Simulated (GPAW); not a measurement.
# Screening of a field by Zr2COS MXene monolayer, part 2 of 2

Aim: the dipole that a field along the normal induces in Zr2COS MXene monolayer.

GPAW 26.7.0; GPAW, PAW setups; layer in a repeated cell with vacuum, relaxation of atoms and in-plane cell (the session's first sound run).

So far, upper work function (eV): step 3 (the slab's potential) 4.62.

### Step 6. In a field

Level of this step: GPAW, PAW setups; slab in vacuum (GPAW).

Input file run.py:

```python
import json
import numpy as np
from ase import Atoms
from gpaw import GPAW, PW
from gpaw.external import ConstantElectricField

slab = Atoms(
    ['S', 'Zr', 'C', 'Zr', 'O'],
    positions=[
        [0.00000, 1.94408, 8.00000],
        [1.68362, 0.97204, 9.60718],
        [-0.00000, 0.00000, 10.94108],
        [0.00000, 1.94408, 12.34862],
        [1.68362, 0.97204, 13.22921]],
    cell=[[3.36724, -0.0, 0.0], [-1.68362, 2.91612, 0.0], [0.0, 0.0, 21.2292]],
    pbc=[True, True, False])

slab.calc = GPAW(mode=PW(500), xc='PBE', kpts={'size': (12, 12, 1), 'gamma': True},
                 occupations={'name': 'fermi-dirac', 'width': 0.05}, nbands='160%',
                 convergence={'density': 1e-05}, maxiter=200,
                 poissonsolver={'dipolelayer': 'xy'},
                 external=ConstantElectricField(-0.05, [0, 0, 1]),
                 symmetry={'tolerance': 1e-3}, txt='slab.txt')
result = {}
energy = slab.get_potential_energy()
fermi = slab.calc.get_fermi_level()
v = slab.calc.get_electrostatic_potential().mean((0, 1)) - fermi
n = slab.calc.get_pseudo_density().mean((0, 1))
L = slab.cell[2, 2]
z = np.arange(len(v)) * L / len(v)
low, high = slab.positions[:, 2].min(), slab.positions[:, 2].max()
below, above = np.interp([low - 5.8, high + 5.8], z, v)
slopes = [np.interp(x, z, np.gradient(v, z)) for x in (low - 5.8, high + 5.8)]
eps = np.array([[slab.calc.get_eigenvalues(k, s) for k in range(len(slab.calc.get_ibz_k_points()))]
                for s in range(slab.calc.get_number_of_spins())]) - fermi
top, bottom = eps[eps < 0].max(), eps[eps > 0].min()
dipole = slab.get_dipole_moment()[2]
print(f'energy {energy:.4f} eV, Fermi level {fermi:.4f} eV, dipole {dipole:.5f} e A')
print(f'potential 5.8 A off the faces, from the Fermi level: lower {below:.4f} eV, upper {above:.4f} eV')
print(f'slope of the potential there: lower {slopes[0]:.5f}, upper {slopes[1]:.5f} eV/A')
print(f'nearest levels on the mesh: {top:.4f} and {bottom:.4f} eV')
print('magnetic moment', round(slab.get_magnetic_moment(), 3))
result.update(energy=energy, fermi=fermi, dipole=dipole, below=below, above=above, slopes=slopes, edges=[top, bottom],
              z=z.tolist(), v=v.tolist(), n=n.tolist(), positions=slab.positions.tolist(),
              forces=slab.get_forces(apply_constraint=False).tolist(), moments=slab.get_magnetic_moments().tolist())
json.dump(result, open('result.json', 'w'))
```

On the command line:

```
$ OMP_NUM_THREADS=1 OPENBLAS_NUM_THREADS=1 python run.py
```

The log of the run:

```text
energy -41.3785 eV, Fermi level -0.3831 eV, dipole 0.06512 e A
potential 5.8 A off the faces, from the Fermi level: lower 5.9703 eV, upper 4.7730 eV
slope of the potential there: lower -0.00102, upper -0.00055 eV/A
nearest levels on the mesh: -0.1151 and 0.0235 eV
magnetic moment 0.0
```

Run time: 2.5 min. Hardware: 1 thread of INTEL XEON PLATINUM 8581C at 2.10GHz (Emerald Rapids), shared host; peak memory 0.59 GiB.

The electrostatic potential energy of an electron (without an applied field's), less the Fermi level, planar mean oscillates, so the rows of the table below give means over windows of 0.5 Å about each position, cut where the curve ends. Its maxima inside the range that stand out by 2 % of the span (Å: eV): 0.47: 5.97, 8.72: -4.81, 10.52: -5.35, 11.37: -4.69. Its minima: 8.06: -15.6, 9.57: -20.2, 10.90: -9.11, 12.32: -20.8.

Electrostatic potential energy of an electron (without an applied field's), less the Fermi level, planar mean against z; means over each step:

| z (Å) | electrostatic potential energy of an electron (without an applied field's), less the Fermi level, planar mean (eV) |
| --- | --- |
| 0.0 | 5.59 |
| 0.5 | 5.93 |
| 1.0 | 5.97 |
| 1.5 | 5.97 |
| 2.0 | 5.97 |
| 2.5 | 5.97 |
| 3.0 | 5.97 |
| 3.5 | 5.97 |
| 4.0 | 5.97 |
| 4.5 | 5.97 |
| 5.0 | 5.96 |
| 5.5 | 5.95 |
| 6.0 | 5.89 |
| 6.5 | 5.55 |
| 7.0 | 3.87 |
| 7.5 | -3.28 |
| 8.0 | -13.9 |
| 8.5 | -6.95 |
| 9.0 | -8.66 |
| 9.5 | -18.5 |
| 10.0 | -13.3 |
| 10.5 | -6.17 |
| 11.0 | -7.94 |
| 11.5 | -5.67 |
| 12.0 | -14.7 |
| 12.5 | -19.1 |
| 13.0 | -13.4 |
| 13.5 | -5.24 |
| 14.0 | 2.80 |
| 14.5 | 4.41 |
| 15.0 | 4.70 |
| 15.5 | 4.76 |
| 16.0 | 4.77 |
| 16.5 | 4.77 |
| 17.0 | 4.77 |
| 17.5 | 4.77 |
| 18.0 | 4.77 |
| 18.5 | 4.77 |
| 19.0 | 4.77 |
| 19.5 | 4.77 |
| 20.0 | 4.77 |
| 20.5 | 4.77 |
| 21.0 | 4.94 |

### Step 7. In a field

run.py: that of step 6 with these lines changed.

```diff
@@ -21,3 +21,3 @@
                  poissonsolver={'dipolelayer': 'xy'},
-                 external=ConstantElectricField(-0.05, [0, 0, 1]),
+                 external=ConstantElectricField(0.05, [0, 0, 1]),
                  symmetry={'tolerance': 1e-3}, txt='slab.txt')
```

The log of the run:

```text
energy -41.3868 eV, Fermi level -0.3964 eV, dipole 0.10128 e A
potential 5.8 A off the faces, from the Fermi level: lower 6.3231 eV, upper 4.4594 eV
slope of the potential there: lower -0.00101, upper -0.00055 eV/A
nearest levels on the mesh: -0.1192 and 0.0248 eV
magnetic moment 0.0
```

Elapsed: 2.4 min, on 1 thread; peak memory 0.6 GiB.

The electrostatic potential energy of an electron (without an applied field's), less the Fermi level, planar mean oscillates, so the rows of the table below give means over windows of 1 Å about each position, cut where the curve ends. Its maxima inside the range that stand out by 2 % of the span (Å: eV): 0.5: 6.32, 8.7: -4.63, 10.5: -5.34, 11.4: -4.77. Its minima: 8.1: -15.4, 9.6: -20.1, 10.9: -9.14, 12.3: -21.0.

Electrostatic potential energy of an electron (without an applied field's), less the Fermi level, planar mean against z; means over each step:

z (Å), electrostatic potential energy of an electron (without an applied field's), less the Fermi level, planar mean (eV) and a bar from the least value:
```
        0        6.0 #############################
        1        6.3 ##############################
        2        6.3 ##############################
        3        6.3 ##############################
        4        6.3 ##############################
        5        6.3 ##############################
        6        6.2 ##############################
        7        3.6 ##########################
        8      -10.4 #####
        9       -9.8 ######
       10      -13.1 ##
       11       -6.8 ###########
       12      -14.2 
       13      -13.5 #
       14        1.7 #######################
       15        4.4 ###########################
       16        4.5 ###########################
       17        4.5 ###########################
       18        4.5 ###########################
       19        4.5 ###########################
       20        4.5 ###########################
       21        4.6 ############################
```

### Step 8. In a field

run.py: that of step 7 with these lines changed.

```diff
@@ -21,3 +21,3 @@
                  poissonsolver={'dipolelayer': 'xy'},
-                 external=ConstantElectricField(0.05, [0, 0, 1]),
+                 external=ConstantElectricField(0.1, [0, 0, 1]),
                  symmetry={'tolerance': 1e-3}, txt='slab.txt')
```

The log of the run:

```text
energy -41.3923 eV, Fermi level -0.4033 eV, dipole 0.11933 e A
potential 5.8 A off the faces, from the Fermi level: lower 6.4995 eV, upper 4.3032 eV
slope of the potential there: lower -0.00101, upper -0.00055 eV/A
nearest levels on the mesh: -0.1215 and 0.0255 eV
magnetic moment 0.0
```

It took 2.6 min on 1 thread; peak memory 0.6 GiB.

The electrostatic potential energy of an electron (without an applied field's), less the Fermi level, planar mean oscillates, so the rows of the table below give means over windows of 1 Å about each position, cut where the curve ends. Its maxima inside the range that stand out by 2 % of the span (Å: eV): 0.5: 6.50, 8.7: -4.54, 10.5: -5.34, 11.4: -4.81. Its minima: 8.1: -15.3, 9.6: -20.0, 10.9: -9.15, 12.3: -21.0.

Table of electrostatic potential energy of an electron (without an applied field's), less the Fermi level, planar mean by z; means over each step:

z (Å), electrostatic potential energy of an electron (without an applied field's), less the Fermi level, planar mean (eV) and a bar from the least value:
```
        0        6.1 #############################
        1        6.5 ##############################
        2        6.5 ##############################
        3        6.5 ##############################
        4        6.5 ##############################
        5        6.5 ##############################
        6        6.4 ##############################
        7        3.7 ##########################
        8      -10.3 ######
        9       -9.7 #######
       10      -13.0 ##
       11       -6.8 ###########
       12      -14.2 
       13      -13.6 #
       14        1.6 #######################
       15        4.2 ###########################
       16        4.3 ###########################
       17        4.3 ###########################
       18        4.3 ###########################
       19        4.3 ###########################
       20        4.3 ###########################
       21        4.5 ###########################
```

The dipole is now 0.119 e Å, against 0.082 in the run without a field.

### Step 9. Field on

run.py: that of step 8 with these lines changed.

```diff
@@ -21,3 +21,3 @@
                  poissonsolver={'dipolelayer': 'xy'},
-                 external=ConstantElectricField(0.1, [0, 0, 1]),
+                 external=ConstantElectricField(0.2, [0, 0, 1]),
                  symmetry={'tolerance': 1e-3}, txt='slab.txt')
```

The log of the run:

```text
energy -41.4061 eV, Fermi level -0.4175 eV, dipole 0.15546 e A
potential 5.8 A off the faces, from the Fermi level: lower 6.8535 eV, upper 3.9914 eV
slope of the potential there: lower -0.00101, upper -0.00054 eV/A
nearest levels on the mesh: -0.1259 and 0.0268 eV
magnetic moment 0.0
```

Elapsed: 2.9 min, on 1 thread; peak memory 0.6 GiB.

The electrostatic potential energy of an electron (without an applied field's), less the Fermi level, planar mean by z:

| z (Å) | electrostatic potential energy of an electron (without an applied field's), less the Fermi level, planar mean (eV) |
| --- | --- |
| 0.0 | 5.42 |
| 0.5 | 6.85 |
| 1.0 | 6.85 |
| 1.5 | 6.85 |
| 2.0 | 6.85 |
| 2.5 | 6.85 |
| 3.0 | 6.85 |
| 3.5 | 6.85 |
| 4.0 | 6.85 |
| 4.5 | 6.85 |
| 5.0 | 6.85 |
| 5.5 | 6.83 |
| 6.0 | 6.77 |
| 6.5 | 6.46 |
| 7.0 | 4.92 |
| 7.5 | -1.98 |
| 8.0 | -15.0 |
| 8.5 | -5.70 |
| 9.0 | -7.68 |
| 9.5 | -19.3 |
| 10.0 | -13.1 |
| 10.5 | -5.35 |
| 11.0 | -9.01 |
| 11.5 | -5.16 |
| 12.0 | -15.2 |
| 12.5 | -20.3 |
| 13.0 | -13.7 |
| 13.5 | -5.58 |
| 14.0 | 2.31 |
| 14.5 | 3.69 |
| 15.0 | 3.93 |
| 15.5 | 3.98 |
| 16.0 | 3.99 |
| 16.5 | 3.99 |
| 17.0 | 3.99 |
| 17.5 | 3.99 |
| 18.0 | 3.99 |
| 18.5 | 3.99 |
| 19.0 | 3.99 |
| 19.5 | 3.99 |
| 20.0 | 3.99 |
| 20.5 | 3.99 |
| 21.0 | 4.52 |

The dipole is now 0.155 e Å, against 0.082 in the run without a field.

### Step 10. In a field

run.py: that of step 9 with these lines changed.

```diff
@@ -21,3 +21,3 @@
                  poissonsolver={'dipolelayer': 'xy'},
-                 external=ConstantElectricField(0.2, [0, 0, 1]),
+                 external=ConstantElectricField(0.3, [0, 0, 1]),
                  symmetry={'tolerance': 1e-3}, txt='slab.txt')
```

The log of the run:

```text
energy -41.4235 eV, Fermi level -0.4322 eV, dipole 0.19159 e A
potential 5.8 A off the faces, from the Fermi level: lower 7.2083 eV, upper 3.6803 eV
slope of the potential there: lower -0.00101, upper -0.00054 eV/A
nearest levels on the mesh: -0.1304 and 0.0281 eV
magnetic moment 0.0
```

Run time: 2.5 min. Hardware: 1 thread; peak memory 0.59 GiB.

The dipole is now 0.192 e Å, against 0.082 in the run without a field.

### Step 11. The series

The members are put on one axis.

This step: induced dipole against applied field (GPAW 26.7.0).

Dipole along the normal against field:

| field (V/Å) | dipole along the normal (e·Å) |
| --- | --- |
| -0.200 | 0.0109 |
| -0.100 | 0.0470 |
| -0.050 | 0.0651 |
| 0.000 | 0.0824 |
| 0.050 | 0.101 |
| 0.100 | 0.119 |
| 0.200 | 0.155 |
| 0.300 | 0.192 |

### Step 12. What came out

| Quantity | Value |
| --- | --- |
| work function, upper and lower face | 4.616 and 6.147 eV |
| dipole along the normal | 0.0824 e Å |
| induced dipole per field | 0.361 e Å per V/Å |
| out-of-plane polarisability per area, α/(ε0 A) | 6.66 Å |

In words: The field induces 0.361 e Å per V/Å, a polarisable thickness α/(ε0 A) of 6.66 Å beside 5.23 Å between the outermost nuclei. A perfect conductor would give the distance between its two image planes; a dielectric of thickness t gives t(1 - 1/ε). The two faces differ by 1.5 eV, the step that the slab's dipole makes (e p/(ε0 A) gives 1.5 eV), so the dipole layer is needed. The induced dipole is linear in the field over this range. The relaxation of atoms and cell ran in a fully periodic cell without the dipole layer, so the atoms of this polar layer felt a small spurious field. The layer's cell and atoms come from the relaxation; spin-orbit coupling and temperature are left out.

[Logs are printed without paths, hosts, clocks, repeated set-up lines and the standing remarks that a program may print on its own settings, such as how far it seeks lower states.]

[Hosts, paths, dates, database ids (printed as entryN), source tags and the programs' standing remarks are cut or masked in the printed files.]
